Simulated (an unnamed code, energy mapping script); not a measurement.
# GdSe in the rock-salt structure: J from the energies of magnetic orders, part 2 of 3

Wanted: the magnetic order of GdSe in the rock-salt structure, its couplings and an estimate of its ordering temperature, by LDA+U (7.2 eV).

LDA with U = 7.2 eV on Gd f, atomic projectors, cutoff 650 eV, atomic projectors; plane waves, collinear spin, no spin–orbit coupling.

So far. Step 4 (Run 2 (compensated +−; cell A, 4 atoms)): The run ends antiferromagnetic, 1.74 meV a magnetic atom below the parallel order of its cell (energies taken at zero occupation width, not the printed F). Step 5 (Order 3: parallel, cell B of 4 atoms): The run ends ferromagnetic. For each magnetic atom its energy differs from the parallel run of the first cell by 0.74 meV, an error that one common reference would have brought in.

### Step 6. Compensated +− start in cell B (4 atoms)

This order reverses 6 of the 12 neighbours at 4.13 Å, 6 of the 6 neighbours at 5.85 Å and 12 of the 24 neighbours at 7.16 Å, counted for an average magnetic atom.

Contents of input.yaml:

```yaml
crystal:
  lattice:
    - [0.0, -2.923153788, -2.923153788]
    - [-2.923153788, 0.0, -2.923153788]
    - [2.923153788, 2.923153788, -5.846307576]
  atoms:
    - { symbol: Gd, position: [0.5, 0.5, 0.5], spin: 7.0 }
    - { symbol: Gd, position: [0.0, 0.0, 0.0], spin: -7.0 }
    - { symbol: Se, position: [0.75, 0.75, 0.75] }
    - { symbol: Se, position: [0.25, 0.25, 0.25] }
magnetization:
  spin_polarized: true
kpoints:
  mp_grid: { grid: [10, 10, 10] }
hamiltonian:
  xc: lda
  hubbard:
    sites:
      - { species: Gd, l: f, u_eff: 7.2 }
      - { site: 0, l: f, u_eff: 7.2, starting_ns: [{ spin: up, occupation_matrix: gd1_major }, { spin: down, occupation_matrix: gd1_minor }] }
      - { site: 1, l: f, u_eff: 7.2, starting_ns: [{ spin: up, occupation_matrix: gd1_minor }, { spin: down, occupation_matrix: gd1_major }] }
    projectors: atomic
    occupation_matrices:
      gd1_major:
        matrix:
          - [0.999, 0.0, 0.0, 0.0, 0.0, 0.0, 0.0]
          - [0.0, 0.999, 0.0, 0.0, 0.0, 0.0, 0.0]
          - [0.0, 0.0, 0.999, 0.0, 0.0, 0.0, 0.0]
          - [0.0, 0.0, 0.0, 0.999, 0.0, 0.0, 0.0]
          - [0.0, 0.0, 0.0, 0.0, 0.999, 0.0, 0.0]
          - [0.0, 0.0, 0.0, 0.0, 0.0, 0.999, 0.0]
          - [0.0, 0.0, 0.0, 0.0, 0.0, 0.0, 0.999]
      gd1_minor:
        matrix:
          - [0.007, 0.0, 0.0, 0.0, 0.0, 0.0, 0.0]
          - [0.0, 0.005, 0.0, 0.0, 0.0, -0.002, 0.0]
          - [0.0, 0.0, 0.005, 0.0, 0.0, 0.0, 0.002]
          - [0.0, 0.0, 0.0, 0.003, 0.0, 0.0, 0.0]
          - [0.0, 0.0, 0.0, 0.0, 0.001, 0.0, 0.0]
          - [0.0, -0.002, 0.0, 0.0, 0.0, 0.006, 0.0]
          - [0.0, 0.0, 0.002, 0.0, 0.0, 0.0, 0.006]
scf:
  occupations: { method: fermi_dirac, width: 0.05 }
output:
  eigenvalues: true
basis:
  ecutwfc: 650.0
```

Command:

```bash
$ dft run input.yaml --threads 4 --pin off --max-ram 8192MiB --backend cpu --events-out ev --progress --plain --runs-dir out
```

Numbers of over 12 decimals in the logs are rounded to 6 here.

The program printed:

```text
[...]
Crystal: 4 atoms, lattice volume = 99.911 Å³
Basis set: ecut = 650 eV, 3785 PW (Γ)
Bands: 50, of which v1, the nominal top of the filled ones, is band 34 counted from 1 (33 counted from 0)
Symmetry: 4 space group operations
k-points: 282 of 1000
[...]
Starting moments: Σ|m| = 14 μB on 2 of 4 sites
[...]
k-point 1 ↑: bands = [... 30 lower, 10.5952, 10.7016, 10.7016, 13.4151, 13.4179, 13.4179, 14.1674, 14.3417, ... 12 higher]
  k-point 2 ↑: bands = [... 30 lower, 10.1433, 10.4765, 10.4765, 13.4592, 13.5411, 13.5411, 14.6283, 14.6687, ... 12 higher]
  k-point 281 ↓: bands = [... 30 lower, 8.9707, 9.3159, 9.4414, 12.9648, 13.5574, 15.7126, 15.7896, 15.8710, ... 12 higher]
Occupation matrices written to <dir>
[key lines of the parts left out:]
SCF converged after 14 iterations
Magnetization: 0.0000 μB (34.0000 up, 34.0000 down)
Free energy (F): -29027.136210 eV
Fermi energy:    13.611135 eV
```

It took 48 s on 4 threads of Arm Neoverse V2, shared host; peak memory 3.6 GiB.

The run ends antiferromagnetic, 16.13 meV a magnetic atom below the parallel order of its cell (energies taken at zero occupation width, not the printed F).

### Step 7. Run 5 (parallel; cell C, 6 atoms)

The parallel order again, as the reference for this cell.

input.yaml: that of step 6 with these lines changed.

```diff
@@ -2,10 +2,12 @@
   lattice:
-    - [0.0, -2.923153788, -2.923153788]
+    - [0.0, 2.923153788, 2.923153788]
     - [-2.923153788, 0.0, -2.923153788]
-    - [2.923153788, 2.923153788, -5.846307576]
+    - [-5.846307576, -5.846307576, 5.846307576]
   atoms:
-    - { symbol: Gd, position: [0.5, 0.5, 0.5], spin: 7.0 }
-    - { symbol: Gd, position: [0.0, 0.0, 0.0], spin: -7.0 }
-    - { symbol: Se, position: [0.75, 0.75, 0.75] }
-    - { symbol: Se, position: [0.25, 0.25, 0.25] }
+    - { symbol: Gd, position: [0.0, 0.0, 0.0], spin: 7.0 }
+    - { symbol: Gd, position: [0.333333333, 0.666666667, 0.666666667], spin: 7.0 }
+    - { symbol: Gd, position: [0.666666667, 0.333333333, 0.333333333], spin: 7.0 }
+    - { symbol: Se, position: [0.666666667, 0.333333333, 0.833333333] }
+    - { symbol: Se, position: [0.0, 0.0, 0.5] }
+    - { symbol: Se, position: [0.333333333, 0.666666667, 0.166666667] }
 magnetization:
@@ -13,3 +15,3 @@
 kpoints:
-  mp_grid: { grid: [10, 10, 10] }
+  mp_grid: { grid: [10, 10, 4] }
 hamiltonian:
@@ -20,3 +22,4 @@
       - { site: 0, l: f, u_eff: 7.2, starting_ns: [{ spin: up, occupation_matrix: gd1_major }, { spin: down, occupation_matrix: gd1_minor }] }
-      - { site: 1, l: f, u_eff: 7.2, starting_ns: [{ spin: up, occupation_matrix: gd1_minor }, { spin: down, occupation_matrix: gd1_major }] }
+      - { site: 1, l: f, u_eff: 7.2, starting_ns: [{ spin: up, occupation_matrix: gd1_major }, { spin: down, occupation_matrix: gd1_minor }] }
+      - { site: 2, l: f, u_eff: 7.2, starting_ns: [{ spin: up, occupation_matrix: gd1_major }, { spin: down, occupation_matrix: gd1_minor }] }
     projectors: atomic
```

The program printed:

```text
[...]
Crystal: 6 atoms, lattice volume = 149.867 Å³
Basis set: ecut = 650 eV, 5665 PW (Γ)
Bands: 74, of which v1, the nominal top of the filled ones, is band 51 counted from 1 (50 counted from 0)
Symmetry: 12 space group operations
k-points: 117 of 400
[...]
Starting moments: Σ|m| = 21 μB on 3 of 6 sites
[...]
k-point 0 ↑: bands = [... 47 lower, 3.7690, 3.7690, 3.7703, 3.7703, 7.6382, 7.6382, 9.1043, 9.1043, ... 19 higher]
  k-point 1 ↑: bands = [... 47 lower, 3.7687, 3.7697, 3.7707, 3.7979, 7.0988, 8.4315, 8.8367, 8.8367, ... 19 higher]
  k-point 2 ↑: bands = [... 47 lower, 3.7691, 3.7691, 3.7709, 3.8255, 6.9038, 8.7452, 8.7452, 9.3840, ... 19 higher]
  k-point 116 ↓: bands = [... 47 lower, 15.8891, 15.9246, 15.9246, 15.9262, 15.9262, 15.9426, 15.9428, 16.0070, ... 19 higher]
Occupation matrices written to <dir>
[key lines of the parts left out:]
SCF converged after 12 iterations
Magnetization: 21.7717 μB (61.8858 up, 40.1142 down)
Free energy (F): -43540.656542 eV
Fermi energy:    13.625670 eV
```

Run time: 82 s. Hardware: 4 threads; peak memory 3.7 GiB; 5.3 min of CPU time.

The run ends ferromagnetic. For each magnetic atom its energy differs from the parallel run of the first cell by 0.07 meV, an error that one common reference would have brought in.

### Step 8. Order 6: uncompensated ++−, cell C of 6 atoms

This order reverses 4 of the 12 neighbours at 4.13 Å, 4 of the 6 neighbours at 5.85 Å and 12 of the 24 neighbours at 7.16 Å, counted for an average magnetic atom.

input.yaml: that of step 7 with these lines changed.

```diff
@@ -8,3 +8,3 @@
     - { symbol: Gd, position: [0.333333333, 0.666666667, 0.666666667], spin: 7.0 }
-    - { symbol: Gd, position: [0.666666667, 0.333333333, 0.333333333], spin: 7.0 }
+    - { symbol: Gd, position: [0.666666667, 0.333333333, 0.333333333], spin: -7.0 }
     - { symbol: Se, position: [0.666666667, 0.333333333, 0.833333333] }
@@ -23,3 +23,3 @@
       - { site: 1, l: f, u_eff: 7.2, starting_ns: [{ spin: up, occupation_matrix: gd1_major }, { spin: down, occupation_matrix: gd1_minor }] }
-      - { site: 2, l: f, u_eff: 7.2, starting_ns: [{ spin: up, occupation_matrix: gd1_major }, { spin: down, occupation_matrix: gd1_minor }] }
+      - { site: 2, l: f, u_eff: 7.2, starting_ns: [{ spin: up, occupation_matrix: gd1_minor }, { spin: down, occupation_matrix: gd1_major }] }
     projectors: atomic
```

The program printed:

```text
[...]
Crystal: 6 atoms, lattice volume = 149.867 Å³
Basis set: ecut = 650 eV, 5665 PW (Γ)
Bands: 74, of which v1, the nominal top of the filled ones, is band 51 counted from 1 (50 counted from 0)
Symmetry: 4 space group operations
k-points: 117 of 400
[...]
Starting moments: Σ|m| = 21 μB on 3 of 6 sites
[...]
k-point 1 ↑: bands = [... 47 lower, 8.8846, 9.5612, 9.5612, 10.3256, 10.5774, 10.5774, 13.3015, 13.3657, ... 19 higher]
  k-point 2 ↑: bands = [... 47 lower, 9.3134, 9.4674, 10.0003, 10.0003, 10.1416, 10.1416, 13.3212, 13.5401, ... 19 higher]
  k-point 116 ↓: bands = [... 47 lower, 12.7223, 15.3483, 15.7109, 15.7768, 15.8022, 15.8936, 15.9039, 15.9066, ... 19 higher]
Occupation matrices written to <dir>
[key lines of the parts left out:]
SCF converged after 14 iterations
Magnetization: 7.2938 μB (54.6469 up, 47.3531 down)
Free energy (F): -43540.673581 eV
Fermi energy:    13.628581 eV
```

It took 93 s on 4 threads; peak memory 3.8 GiB.

The run ends ferrimagnetic, 5.01 meV a magnetic atom below the parallel order of its cell (energies taken at zero occupation width, not the printed F).

### Step 9. Parallel start in cell D (6 atoms)

The parallel order again, as the reference for this cell.

This run holds the same structure in another cell (b 4.134 → 5.846 Å, c 10.126 → 7.160 Å, α 90.0 → 114.1°, β 90.0 → 106.8°, γ 120.0 → 90.0°).

Contents of input.yaml:

```yaml
crystal:
  lattice:
    - [0.0, -2.923153788, -2.923153788]
    - [-5.846307576, 0.0, 0.0]
    - [2.923153788, 5.846307576, -2.923153788]
  atoms:
    - { symbol: Gd, position: [0.666666667, 0.666666667, 0.333333333], spin: 7.0 }
    - { symbol: Gd, position: [0.333333333, 0.333333333, 0.666666667], spin: 7.0 }
    - { symbol: Gd, position: [0.0, 0.0, 0.0], spin: 7.0 }
    - { symbol: Se, position: [0.666666667, 0.166666667, 0.333333333] }
    - { symbol: Se, position: [0.333333333, 0.833333333, 0.666666667] }
    - { symbol: Se, position: [0.0, 0.5, 0.0] }
magnetization:
  spin_polarized: true
kpoints:
  mp_grid: { grid: [9, 9, 9] }
hamiltonian:
  xc: lda
  hubbard:
    sites:
      - { species: Gd, l: f, u_eff: 7.2 }
      - { site: 0, l: f, u_eff: 7.2, starting_ns: [{ spin: up, occupation_matrix: gd1_major }, { spin: down, occupation_matrix: gd1_minor }] }
      - { site: 1, l: f, u_eff: 7.2, starting_ns: [{ spin: up, occupation_matrix: gd1_major }, { spin: down, occupation_matrix: gd1_minor }] }
      - { site: 2, l: f, u_eff: 7.2, starting_ns: [{ spin: up, occupation_matrix: gd1_major }, { spin: down, occupation_matrix: gd1_minor }] }
    projectors: atomic
    occupation_matrices:
      gd1_major:
        matrix:
          - [0.999, 0.0, 0.0, 0.0, 0.0, 0.0, 0.0]
          - [0.0, 0.999, 0.0, 0.0, 0.0, 0.0, 0.0]
          - [0.0, 0.0, 0.999, 0.0, 0.0, 0.0, 0.0]
          - [0.0, 0.0, 0.0, 0.999, 0.0, 0.0, 0.0]
          - [0.0, 0.0, 0.0, 0.0, 0.999, 0.0, 0.0]
          - [0.0, 0.0, 0.0, 0.0, 0.0, 0.999, 0.0]
          - [0.0, 0.0, 0.0, 0.0, 0.0, 0.0, 0.999]
      gd1_minor:
        matrix:
          - [0.007, 0.0, 0.0, 0.0, 0.0, 0.0, 0.0]
          - [0.0, 0.005, 0.0, 0.0, 0.0, -0.002, 0.0]
          - [0.0, 0.0, 0.005, 0.0, 0.0, 0.0, 0.002]
          - [0.0, 0.0, 0.0, 0.003, 0.0, 0.0, 0.0]
          - [0.0, 0.0, 0.0, 0.0, 0.001, 0.0, 0.0]
          - [0.0, -0.002, 0.0, 0.0, 0.0, 0.006, 0.0]
          - [0.0, 0.0, 0.002, 0.0, 0.0, 0.0, 0.006]
scf:
  occupations: { method: fermi_dirac, width: 0.05 }
output:
  eigenvalues: true
basis:
  ecutwfc: 650.0
```

The program printed:

```text
[...]
Crystal: 6 atoms, lattice volume = 149.867 Å³
Basis set: ecut = 650 eV, 5637 PW (Γ)
Bands: 74, of which v1, the nominal top of the filled ones, is band 51 counted from 1 (50 counted from 0)
Symmetry: 12 space group operations
k-points: 205 of 729
[...]
Starting moments: Σ|m| = 21 μB on 3 of 6 sites
[...]
k-point 0 ↑: bands = [... 47 lower, 3.7685, 3.7686, 3.7775, 3.7775, 7.9409, 7.9409, 8.7518, 8.7518, ... 19 higher]
  k-point 1 ↑: bands = [... 47 lower, 3.7659, 3.7671, 3.7683, 3.7841, 7.6659, 8.3780, 8.6483, 8.8970, ... 19 higher]
  k-point 2 ↑: bands = [... 47 lower, 3.7606, 3.7630, 3.7674, 3.7739, 7.5888, 8.5796, 8.8921, 8.9242, ... 19 higher]
  k-point 204 ↓: bands = [... 47 lower, 15.8924, 15.8997, 15.9192, 15.9252, 15.9281, 15.9282, 15.9346, 15.9881, ... 19 higher]
Occupation matrices written to <dir>
[key lines of the parts left out:]
SCF converged after 12 iterations
Magnetization: 21.7108 μB (61.8554 up, 40.1446 down)
Free energy (F): -43540.659246 eV
Fermi energy:    13.626760 eV
```

The job ended after 2.6 min (4 threads; peak memory 5.9 GiB).

The run ends ferromagnetic. For each magnetic atom its energy differs from the parallel run of the first cell by -1.07 meV, an error that one common reference would have brought in.

### Step 10. Order 8: uncompensated ++−, cell D of 6 atoms

This order reverses 6.67 of the 12 neighbours at 4.13 Å, 2.67 of the 6 neighbours at 5.85 Å and 8 of the 24 neighbours at 7.16 Å, counted for an average magnetic atom.

input.yaml: that of step 9 with these lines changed.

```diff
@@ -8,3 +8,3 @@
     - { symbol: Gd, position: [0.333333333, 0.333333333, 0.666666667], spin: 7.0 }
-    - { symbol: Gd, position: [0.0, 0.0, 0.0], spin: 7.0 }
+    - { symbol: Gd, position: [0.0, 0.0, 0.0], spin: -7.0 }
     - { symbol: Se, position: [0.666666667, 0.166666667, 0.333333333] }
@@ -23,3 +23,3 @@
       - { site: 1, l: f, u_eff: 7.2, starting_ns: [{ spin: up, occupation_matrix: gd1_major }, { spin: down, occupation_matrix: gd1_minor }] }
-      - { site: 2, l: f, u_eff: 7.2, starting_ns: [{ spin: up, occupation_matrix: gd1_major }, { spin: down, occupation_matrix: gd1_minor }] }
+      - { site: 2, l: f, u_eff: 7.2, starting_ns: [{ spin: up, occupation_matrix: gd1_minor }, { spin: down, occupation_matrix: gd1_major }] }
     projectors: atomic
```

The program printed:

```text
[...]
Crystal: 6 atoms, lattice volume = 149.867 Å³
Basis set: ecut = 650 eV, 5637 PW (Γ)
Bands: 74, of which v1, the nominal top of the filled ones, is band 51 counted from 1 (50 counted from 0)
Symmetry: 4 space group operations
k-points: 205 of 729
[...]
Starting moments: Σ|m| = 21 μB on 3 of 6 sites
[...]
k-point 1 ↑: bands = [... 47 lower, 8.9788, 8.9801, 9.3613, 10.5124, 10.6532, 10.7444, 13.0174, 13.3029, ... 19 higher]
  k-point 2 ↑: bands = [... 47 lower, 8.9707, 9.1593, 9.6243, 9.8753, 10.2807, 10.5446, 12.4217, 13.4051, ... 19 higher]
  k-point 204 ↓: bands = [... 47 lower, 14.3309, 14.9505, 15.1257, 15.4819, 15.6362, 15.7714, 15.8531, 15.8611, ... 19 higher]
Occupation matrices written to <dir>
[key lines of the parts left out:]
SCF converged after 14 iterations
Magnetization: 7.2584 μB (54.6292 up, 47.3708 down)
Free energy (F): -43540.684785 eV
Fermi energy:    13.606510 eV
```

Wall time 2.8 min (4 threads); peak memory 6.1 GiB; 11 min of CPU time.

The run ends ferrimagnetic, 8.03 meV a magnetic atom below the parallel order of its cell (energies taken at zero occupation width, not the printed F).

### Step 11. Run 9 (parallel; cell E, 6 atoms)

A new cell needs its own zero of energy.

This run holds the same structure in another cell (b 5.846 → 4.134 Å, c 7.160 → 9.244 Å, α 114.1 → 102.9°, β 106.8 → 102.9°).

input.yaml: that of step 10 with these lines changed.

```diff
@@ -2,12 +2,12 @@
   lattice:
-    - [0.0, -2.923153788, -2.923153788]
-    - [-5.846307576, 0.0, 0.0]
-    - [2.923153788, 5.846307576, -2.923153788]
+    - [0.0, 2.923153788, 2.923153788]
+    - [0.0, 2.923153788, -2.923153788]
+    - [-8.769461364, -2.923153788, 0.0]
   atoms:
+    - { symbol: Gd, position: [0.0, 0.0, 0.0], spin: 7.0 }
+    - { symbol: Gd, position: [0.333333333, 0.333333333, 0.666666667], spin: 7.0 }
     - { symbol: Gd, position: [0.666666667, 0.666666667, 0.333333333], spin: 7.0 }
-    - { symbol: Gd, position: [0.333333333, 0.333333333, 0.666666667], spin: 7.0 }
-    - { symbol: Gd, position: [0.0, 0.0, 0.0], spin: -7.0 }
-    - { symbol: Se, position: [0.666666667, 0.166666667, 0.333333333] }
-    - { symbol: Se, position: [0.333333333, 0.833333333, 0.666666667] }
-    - { symbol: Se, position: [0.0, 0.5, 0.0] }
+    - { symbol: Se, position: [0.833333333, 0.833333333, 0.666666667] }
+    - { symbol: Se, position: [0.166666667, 0.166666667, 0.333333333] }
+    - { symbol: Se, position: [0.5, 0.5, 0.0] }
 magnetization:
@@ -23,3 +23,3 @@
       - { site: 1, l: f, u_eff: 7.2, starting_ns: [{ spin: up, occupation_matrix: gd1_major }, { spin: down, occupation_matrix: gd1_minor }] }
-      - { site: 2, l: f, u_eff: 7.2, starting_ns: [{ spin: up, occupation_matrix: gd1_minor }, { spin: down, occupation_matrix: gd1_major }] }
+      - { site: 2, l: f, u_eff: 7.2, starting_ns: [{ spin: up, occupation_matrix: gd1_major }, { spin: down, occupation_matrix: gd1_minor }] }
     projectors: atomic
```

The program printed:

```text
[...]
Crystal: 6 atoms, lattice volume = 149.867 Å³
Basis set: ecut = 650 eV, 5645 PW (Γ)
Bands: 74, of which v1, the nominal top of the filled ones, is band 51 counted from 1 (50 counted from 0)
Symmetry: 24 space group operations
k-points: 125 of 729
[...]
Starting moments: Σ|m| = 21 μB on 3 of 6 sites
[...]
k-point 1 ↑: bands = [... 47 lower, 3.7489, 3.7675, 3.7676, 3.7676, 8.0289, 8.1428, 10.0525, 10.0525, ... 19 higher]
  k-point 2 ↑: bands = [... 47 lower, 3.7544, 3.7653, 3.7655, 3.7655, 8.1212, 8.2851, 10.0498, 10.0498, ... 19 higher]
  k-point 124 ↓: bands = [... 47 lower, 15.8874, 15.9173, 15.9180, 15.9285, 15.9289, 15.9316, 15.9377, 15.9625, ... 19 higher]
Occupation matrices written to <dir>
[key lines of the parts left out:]
SCF converged after 12 iterations
Magnetization: 21.6675 μB (61.8337 up, 40.1663 down)
Free energy (F): -43540.660213 eV
Fermi energy:    13.621831 eV
```

Elapsed: 83 s, on 4 threads; peak memory 3.9 GiB.

The run ends ferromagnetic. For each magnetic atom its energy differs from the parallel run of the first cell by -1.47 meV, an error that one common reference would have brought in.

(Part 2 of 3 ends here.)

[Logs and program files are shortened in this print: banners, set-up blocks, solver, clock and traceback lines can be left out without a mark of their own.]

[Logs are printed without paths, hosts, clocks, repeated set-up lines and the standing remarks that a program may print on its own settings, such as how far it seeks lower states.]

[Hosts, paths, dates, database ids (printed as entryN), source tags and the programs' standing remarks are cut or masked in the printed files.]

[Where a cell is said to come from a database of computed structures, the database is the Materials Project.]
